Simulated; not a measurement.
# What other settings do to the phonons of Ca(100) slab, 3 layers, part 2 of 2

Which inputs matter for the phonons of Ca(100) slab, 3 layers, and which break the run?

DFT PBE, scalar-relativistic, plane waves, PAW; PAW set soft_1.

So far, highest frequency on the path or at a solved wavevector (cm⁻¹): step 3 (response at finite wavevector) 171.

## 4. Test: a typed displacement of 0.3 Å

The change under test: a typed displacement of 0.3 Å. A short step drowns in force noise and a long one picks up anharmonic terms. Against the base run the input also has finite displacements, to which this key belongs, in place of linear response, in the unit cell and a cap on SCF iterations.

The input, input.yaml:

```yaml
crystal:
  lattice:
    - [2.7008411847, 2.7008411847, 0.0]
    - [-2.7008411847, 2.7008411847, 0.0]
    - [0.0, 0.0, 34.800026]
  atoms:
    - { symbol: Ca, position: [0.0, 0.0, 0.1870474833] }
    - { symbol: Ca, position: [0.5, 0.5, 0.2658043991] }
    - { symbol: Ca, position: [0.0, 0.0, 0.3445613149] }
  periodic: [true, true, false]
kpoints:
  mp_grid: { grid: [12, 12, 1] }
hamiltonian:
  xc: pbe
  pseudopotentials: { kind: paw, paw: { folder: soft_1 } }
scf:
  occupations: { method: methfessel_paxton, width: 0.2 }
  max_iter: 70
output:
  eigenvalues: true
phonons:
  method: fd
  supercell: [1, 1, 1]
  amplitude: 0.3
```

Launch:

```sh
$ dft run input.yaml --threads 4 --pin off --max-ram 16384MiB --backend cpu --events-out ev --progress --plain --runs-dir out
```

Numbers of over 12 decimals in the logs are rounded to 6 here.

Log:

```text
[...]
Crystal: 3 atoms, lattice volume = 507.701 Å³
Basis set: ecut = 420 eV, 9909 PW (Γ), exchange–correlation on 54×54×480 points (8 copies of the dense FFT grid, shifted against one another)
Bands: 19, of which v1, the nominal top of the filled ones, is band 15 counted from 1 (14 counted from 0)
Symmetry: 16 space group operations
k-points: 28 of 144
[...]
SCF iter   1: F=—  HF=-5450.592140 eV  |F-HF|=—  |Δ(HF+E_count)|=         —  Δρ=8.44e-3  dr2=6.46e0  ethr=3.10e-3  ⟨swp⟩=19.1  Hψ=13281  notcnv=0
[...]
SCF iter  11: F=-5449.727153 eV  HF=-5449.727153 eV  |F-HF|=3.12e-10  |Δ(HF+E_count)|=   2.28e-9  S|Δr|=    0.00e0  Δρ=1.08e-7  dr2=8.67e-11  ethr=3.33e-12  ⟨swp⟩=15.8  Hψ=4077  notcnv=0
SCF 1 converged in 11 iterations: F = -5449.727153 eV  dr2 = 8.67e-11
[...]
Bands: 23, of which v1, the nominal top of the filled ones, is band 15 counted from 1 (14 counted from 0)
Symmetry: 2 space group operations
k-points: 43 of 144 (time reversal used)
[...]
iter 1 solved again at ethr=4.17e-4 eV; its pass at ethr=3.10e-3 eV (dr2=1.25e-1 eV) is discarded
[...]
SCF iter  11: F=-5449.682595 eV  HF=-5449.682595 eV  |F-HF|=1.84e-10  |Δ(HF+E_count)|=   3.04e-9  S|Δr|=    0.00e0  Δρ=3.67e-8  dr2=9.28e-12  ethr=1.00e-12  ⟨swp⟩=5.9  Hψ=3358  notcnv=0
SCF 2 converged in 11 iterations: F = -5449.682595 eV  dr2 = 9.28e-12
[...]
SCF iter  10: F=-5449.696257 eV  HF=-5449.696257 eV  |F-HF|=8.37e-11  |Δ(HF+E_count)|=  5.03e-10  S|Δr|=    0.00e0  Δρ=4.06e-8  dr2=3.35e-11  ethr=1.00e-12  ⟨swp⟩=5.0  Hψ=2764  notcnv=0
SCF 3 converged in 10 iterations: F = -5449.696257 eV  dr2 = 3.35e-11
[...]
SCF iter  11: F=-5449.651416 eV  HF=-5449.651416 eV  |F-HF|=1.78e-10  |Δ(HF+E_count)|=  7.46e-11  S|Δr|=    0.00e0  Δρ=2.00e-8  dr2=2.29e-12  ethr=1.00e-12  ⟨swp⟩=3.6  Hψ=3712  notcnv=0
SCF 4 converged in 11 iterations: F = -5449.651416 eV  dr2 = 2.29e-12
[...]
SCF iter  10: F=-5449.651416 eV  HF=-5449.651416 eV  |F-HF|=1.09e-10  |Δ(HF+E_count)|=  6.28e-10  S|Δr|=    0.00e0  Δρ=4.24e-8  dr2=1.69e-11  ethr=1.00e-12  ⟨swp⟩=5.5  Hψ=3193  notcnv=0
SCF 5 converged in 10 iterations: F = -5449.651416 eV  dr2 = 1.69e-11
the harmonic batch is solved at displacements of 0.0375 Å and a dr2 threshold of 1.0e-9 eV too, to whose constants those of the typed 0.3 Å and 1.0e-9 eV are held (scf.occupations.method, Limitations)
SCF iter   1: F=—  HF=-5450.592140 eV  |F-HF|=—  |Δ(HF+E_count)|=         —  Δρ=8.44e-3  dr2=6.46e0  ethr=3.10e-3  ⟨swp⟩=19.1  Hψ=7388  notcnv=0
[...]
SCF iter  11: F=-5449.727153 eV  HF=-5449.727153 eV  |F-HF|=3.12e-10  |Δ(HF+E_count)|=   2.28e-9  S|Δr|=    0.00e0  Δρ=1.08e-7  dr2=8.67e-11  ethr=3.33e-12  ⟨swp⟩=15.8  Hψ=4077  notcnv=0
SCF 6 converged in 11 iterations: F = -5449.727153 eV  dr2 = 8.67e-11
[...]
SCF iter   9: F=-5449.726559 eV  HF=-5449.726559 eV  |F-HF|=1.45e-10  |Δ(HF+E_count)|=   1.14e-9  S|Δr|=    0.00e0  Δρ=4.15e-8  dr2=3.72e-11  ethr=1.00e-12  ⟨swp⟩=5.8  Hψ=3332  notcnv=0
SCF 7 converged in 9 iterations: F = -5449.726559 eV  dr2 = 3.72e-11
[...]
SCF iter   9: F=-5449.726588 eV  HF=-5449.726588 eV  |F-HF|=2.19e-10  |Δ(HF+E_count)|=   1.02e-9  S|Δr|=    0.00e0  Δρ=4.40e-8  dr2=3.44e-11  ethr=1.00e-12  ⟨swp⟩=5.9  Hψ=3380  notcnv=0
SCF 8 converged in 9 iterations: F = -5449.726588 eV  dr2 = 3.44e-11
[...]
SCF iter   9: F=-5449.725992 eV  HF=-5449.725992 eV  |F-HF|=4.00e-11  |Δ(HF+E_count)|=  4.66e-10  S|Δr|=    0.00e0  Δρ=3.96e-8  dr2=2.48e-11  ethr=1.00e-12  ⟨swp⟩=5.2  Hψ=3266  notcnv=0
SCF 9 converged in 9 iterations: F = -5449.725992 eV  dr2 = 2.48e-11
[...]
SCF iter   9: F=-5449.725992 eV  HF=-5449.725992 eV  |F-HF|=3.64e-11  |Δ(HF+E_count)|=  4.55e-10  S|Δr|=    0.00e0  Δρ=4.22e-8  dr2=2.89e-11  ethr=1.00e-12  ⟨swp⟩=5.3  Hψ=3285  notcnv=0
SCF 10 converged in 9 iterations: F = -5449.725992 eV  dr2 = 2.89e-11
WARN: the harmonic batch is taken at displacements of 0.0375 Å and a dr2 threshold of 1.0e-9 eV from here on, in place of the typed 0.3 Å and 1.0e-9 eV, a step that its levels, its solves or its constants may not bear out (scf.occupations.method, Limitations); of what is allowed (1 % of a squared frequency or a pattern's product, and what the solves leave) the two part by 4.13
[...]
SCF iter   1: F=—  HF=-5450.592140 eV  |F-HF|=—  |Δ(HF+E_count)|=         —  Δρ=8.44e-3  dr2=6.46e0  ethr=3.10e-3  ⟨swp⟩=19.1  Hψ=7388  notcnv=0
[...]
SCF iter  11: F=-5449.727153 eV  HF=-5449.727153 eV  |F-HF|=3.12e-10  |Δ(HF+E_count)|=   2.28e-9  S|Δr|=    0.00e0  Δρ=1.08e-7  dr2=8.67e-11  ethr=3.33e-12  ⟨swp⟩=15.8  Hψ=4077  notcnv=0
SCF 11 converged in 11 iterations: F = -5449.727153 eV  dr2 = 8.67e-11
[...]
SCF iter   8: F=-5449.727006 eV  HF=-5449.727006 eV  |F-HF|=3.49e-10  |Δ(HF+E_count)|=   1.10e-9  S|Δr|=    0.00e0  Δρ=7.48e-8  dr2=4.50e-11  ethr=1.00e-12  ⟨swp⟩=6.0  Hψ=3539  notcnv=0
SCF 12 converged in 8 iterations: F = -5449.727006 eV  dr2 = 4.50e-11
[...]
SCF iter   8: F=-5449.727011 eV  HF=-5449.727011 eV  |F-HF|=3.81e-10  |Δ(HF+E_count)|=   1.18e-9  S|Δr|=    0.00e0  Δρ=8.23e-8  dr2=5.69e-11  ethr=1.00e-12  ⟨swp⟩=6.1  Hψ=3495  notcnv=0
SCF 13 converged in 8 iterations: F = -5449.727011 eV  dr2 = 5.69e-11
[...]
SCF iter   8: F=-5449.726863 eV  HF=-5449.726863 eV  |F-HF|=5.91e-11  |Δ(HF+E_count)|=  9.71e-10  S|Δr|=    0.00e0  Δρ=5.23e-8  dr2=3.35e-11  ethr=1.00e-12  ⟨swp⟩=6.0  Hψ=3394  notcnv=0
SCF 14 converged in 8 iterations: F = -5449.726863 eV  dr2 = 3.35e-11
[...]
SCF iter   8: F=-5449.726863 eV  HF=-5449.726863 eV  |F-HF|=6.55e-11  |Δ(HF+E_count)|=  9.23e-10  S|Δr|=    0.00e0  Δρ=5.94e-8  dr2=5.43e-11  ethr=1.00e-12  ⟨swp⟩=4.0  Hψ=4054  notcnv=0
SCF 15 converged in 8 iterations: F = -5449.726863 eV  dr2 = 5.43e-11
the harmonic batch is taken at displacements of 0.01875 Å and a dr2 threshold of 1.0e-9 eV from here on, in place of 0.0375 Å and 1.0e-9 eV, a step that its levels, its solves or its constants may not bear out (scf.occupations.method, Limitations); of what is allowed (1 % of a squared frequency or a pattern's product, and what the solves leave) the two part by 0.05
SCF converged after 11 iterations
[...]
Free energy (F): -5449.727153 eV
[...]
Internal energy: -5449.726234 eV  (E = F + TS)
E sigma→0 (E₀):  -5449.726923 eV
Entropy (-TS):   -0.000920 eV (-0.307 meV/atom)
Fermi energy:    -2.709122 eV
[...]
--- Forces (eV/Å), atoms counted from 1 ---
  atom   1  Ca     0.00000000     0.00000000    -0.00005810
  atom   2  Ca    -0.00000000    -0.00000000     0.00000000
  atom   3  Ca     0.00000000     0.00000000     0.00005810
  max |Σ_I F_I| component: 1.58e-30 eV/Å
--- Band table (eV; the first three rows and the last of 28) ---
  k-point 0: bands = [... 11 lower, -25.4536, -6.4827, -5.5013, -4.1143, -2.4183, -2.1737, -2.0866, -1.7119 (-1.7119°), ... 4 higher]
  k-point 1: bands = [... 11 lower, -25.4532, -6.4008, -5.4231, -4.0418, -2.3873, -2.1394, -2.0761, -1.7077 (-1.7077°), ... 4 higher]
  k-point 2: bands = [... 11 lower, -25.4518, -6.1596, -5.1943, -3.8316, -2.3049, -2.1490, -1.9798, -1.7260, ... 4 higher]
  k-point 27: bands = [... 11 lower, -25.4944, -2.9971, -2.9349, -2.6331, -2.1925, -2.1925, -1.9703, -1.9703, ... 4 higher]
  ° read free of the cell's end (the report's vacuum.weakly_bound_levels)
--- Phonons: 4 displaced members + reference (amplitude 0.01875 Å, Σ member SCF iterations 32) ---
  symmetry images taken by strict's conditions (phonons.symmetry_images: auto; settled by no image being taken that strict refuses)
  ASR residual: 1.899e-4 → 0.000e0 eV/Å²; symmetrization residual: 1.034e-5 eV/Å²
  largest component of a force at the reference: 5.8e-5 eV/Å
  ASR residual per site (eV/Å²): 6.42e-5 1.90e-4 6.42e-5
  Γ frequencies (cm⁻¹): 0.00 0.00 0.00 67.02 67.02 88.19 115.39 115.39 154.21
[...]
```

Elapsed: 2.7 min, on 4 threads of Arm Neoverse V1, shared host; peak memory 1 GiB; 10 min of CPU time.

Numbers from this step:

* sum-rule residual before enforcement: 1.90e-4 eV/Å²

Patterns of degenerate modes are one choice out of their space. Modes at Γ:

| mode | frequency (cm⁻¹) | symmetry |
| --- | --- | --- |
| 1 | 0.0 | acoustic |
| 2 | 0.0 | acoustic |
| 3 | 0.0 | acoustic |
| 4 | 67.0 | Eg |
| 5 | 67.0 | Eg |
| 6 | 88.2 | A1g |
| 7 | 115.4 | Eu |
| 8 | 115.4 | Eu |
| 9 | 154.2 | A2u |

With finite displacements and a typed displacement of 0.3 Å in place of linear response, the modes at Γ move by less than 0.1 cm⁻¹. The program judged the typed step too long and went on with 0.01875 Å, as its log says.

## 5. Test: response accuracy low

The change under test: response accuracy low. The key sets when the response loops end. Against the base run the input also has a 2×2×1 q mesh.

input.yaml, the sections that differ from step 4:

```yaml
scf:
  occupations: { method: methfessel_paxton, width: 0.2 }
phonons:
  method: dfpt
  qmesh: [2, 2, 1]
  temperatures: { t_max: 1000, t_step: 50 }
  qpath:
    path: [[0.0, 0.0, 0.0], [0.0, 0.5, 0.0], [0.5, 0.5, 0.0], [0.0, 0.0, 0.0]]
    npoints: 10
  dielectric: false
  response_accuracy: low
# crystal, kpoints, hamiltonian, output: as in step 4
```

Log:

```text
[...]
Crystal: 3 atoms, lattice volume = 507.701 Å³
Basis set: ecut = 420 eV, 9909 PW (Γ), exchange–correlation on 54×54×480 points (8 copies of the dense FFT grid, shifted against one another)
Bands: 19, of which v1, the nominal top of the filled ones, is band 15 counted from 1 (14 counted from 0)
Symmetry: 16 space group operations
k-points: 28 of 144 (irreducible under 8 space group operations)
[...]
SCF iter   1: F=—  HF=-5450.592136 eV  |F-HF|=—  |Δ(HF+E_count)|=         —  Δρ=8.44e-3  dr2=6.46e0  ethr=3.10e-3  ⟨swp⟩=19.1  Hψ=13286  notcnv=0
[...]
SCF iter  12: F=-5449.727153 eV  HF=-5449.727153 eV  |F-HF|=7.09e-11  |Δ(HF+E_count)|=  3.77e-10  S|Δr|=    0.00e0  Δρ=2.57e-8  dr2=6.00e-12  ethr=1.00e-12  ⟨swp⟩=18.5  Hψ=4917  notcnv=0
SCF 1 converged in 12 iterations: F = -5449.727153 eV  dr2 = 6.00e-12
[...]
SCF converged after 12 iterations
[...]
Free energy (F): -5449.727153 eV
[...]
Internal energy: -5449.726234 eV  (E = F + TS)
E sigma→0 (E₀):  -5449.726923 eV
Entropy (-TS):   -0.000920 eV (-0.307 meV/atom)
Fermi energy:    -2.709123 eV
[...]
--- Band table (eV; the first three rows and the last of 28) ---
  k-point 0: bands = [... 11 lower, -25.4536, -6.4827, -5.5013, -4.1143, -2.4183, -2.1737, -2.0866, -1.7119 (-1.7119°), ... 4 higher]
  k-point 1: bands = [... 11 lower, -25.4532, -6.4008, -5.4231, -4.0418, -2.3873, -2.1394, -2.0761, -1.7077 (-1.7077°), ... 4 higher]
  k-point 2: bands = [... 11 lower, -25.4518, -6.1596, -5.1943, -3.8316, -2.3049, -2.1490, -1.9798, -1.7260, ... 4 higher]
  k-point 27: bands = [... 11 lower, -25.4944, -2.9971, -2.9349, -2.6331, -2.1925, -2.1925, -1.9703, -1.9703, ... 4 higher]
  ° read free of the cell's end (the report's vacuum.weakly_bound_levels)
[...]
ASR residual: 5.253e-4 → 0.000e0 eV/Å²; symmetrization residual: 6.703e-5 eV/Å²
[...]
ASR residual per site (eV/Å²): 5.25e-4 1.57e-4 3.98e-4
  Γ frequencies (cm⁻¹): 0.00 0.00 0.00 67.02 67.02 88.18 115.38 115.38 154.20
--- Phonons (arbitrary-q DFPT): 3 irreducible q on the 2×2×1 mesh ---
[...]
interpolated dispersion: 31 rows × 9 modes
[...]
zero-point energy: 0.058776 eV/cell   skipped modes (ω ≤ 0): 7, of them read as no rigid motion or as one in doubt: 4 (6.250e-2 modes/cell left out, lowest -9.81 cm⁻¹)   left out of the sums: 8.25e-3 of the cell's modes: C_V's classical limit lies that fraction below 3 k_B per atom; for a crystal, a wire or a layer, F and S can be off by more, and a phonons.interpolated_qmesh denser along its periods is the remedy for the sampling
```

Run time: 4.2 min. Hardware: 4 threads; peak memory 2.5 GiB.

This step gave:

```yaml
sum_rule_residual_before_enforcement: 5.25e-4 eV/Å²
lowest_frequency_on_the_path: -9.853 cm⁻¹
lowest_mode_on_the_q_mesh_acoustic_modes_at_gamma_apart: 27.35 cm⁻¹
```

Frequencies (cm⁻¹) solved at each irreducible wavevector; negative means imaginary. Frequencies by wavevector, by row:

| q in reciprocal lattice units | star | mode 1 | mode 2 | mode 3 | mode 4 | mode 5 | mode 6 | mode 7 | mode 8 | mode 9 |
| --- | --- | --- | --- | --- | --- | --- | --- | --- | --- | --- |
| 0 0 0 | 1 | 0 | 0 | 0 | 67 | 67 | 88.2 | 115.4 | 115.4 | 154.2 |
| 0 -0.5 0 | 2 | 27.4 | 32.4 | 74.7 | 76.1 | 99.3 | 107.9 | 138.9 | 153.5 | 157.5 |
| -0.5 -0.5 0 | 1 | 81.8 | 95.5 | 130.1 | 142.3 | 142.3 | 155.1 | 155.1 | 170.7 | 170.7 |

Patterns of degenerate modes are one choice out of their space. Modes at Γ:

| mode | frequency (cm⁻¹) | symmetry |
| --- | --- | --- |
| 1 | 0.0 | acoustic |
| 2 | 0.0 | acoustic |
| 3 | 0.0 | acoustic |
| 4 | 67.0 | Eg |
| 5 | 67.0 | Eg |
| 6 | 88.2 | A1g |
| 7 | 115.4 | Eu |
| 8 | 115.4 | Eu |
| 9 | 154.2 | A2u |

With response accuracy low the modes at Γ move by less than 0.1 cm⁻¹.

## 6. Results

| Property | Result |
| --- | --- |
| highest optical mode at the zone centre (no LO-TO term), base | 154 cm⁻¹ |
| lowest optical zone-centre mode, base | 67.0 cm⁻¹ |
| highest optical mode at the zone centre (no LO-TO term), a typed displacement of 0.3 Å | 154 cm⁻¹ |
| lowest optical zone-centre mode, a typed displacement of 0.3 Å | 67.0 cm⁻¹ |
| highest optical mode at the zone centre (no LO-TO term), response accuracy low | 154 cm⁻¹ |
| lowest optical zone-centre mode, response accuracy low | 67.0 cm⁻¹ |

With finite displacements and a typed displacement of 0.3 Å in place of linear response, the modes at Γ move by less than 0.1 cm⁻¹. The program judged the typed step too long and went on with 0.01875 Å, as its log says. With response accuracy low the modes at Γ move by less than 0.1 cm⁻¹. With no gap, or one that is small against the smearing, the frequencies hang on the k mesh and the smearing, most of all near Kohn anomalies. In a sheet or slab the interpolated bending branch near Γ is rough, since the rotational sum rule isn't imposed. The starting cell was built on a prototype and not taken from a measurement. These are harmonic frequencies at zero temperature: anharmonic shifts, linewidths and thermal expansion are left out.

[Logs are printed without paths, hosts, clocks, repeated set-up lines and the standing remarks that a program may print on its own settings, such as how far it seeks lower states.]

[Hosts, paths, dates, database ids (printed as entryN), source tags and the programs' standing remarks are cut or masked in the printed files.]
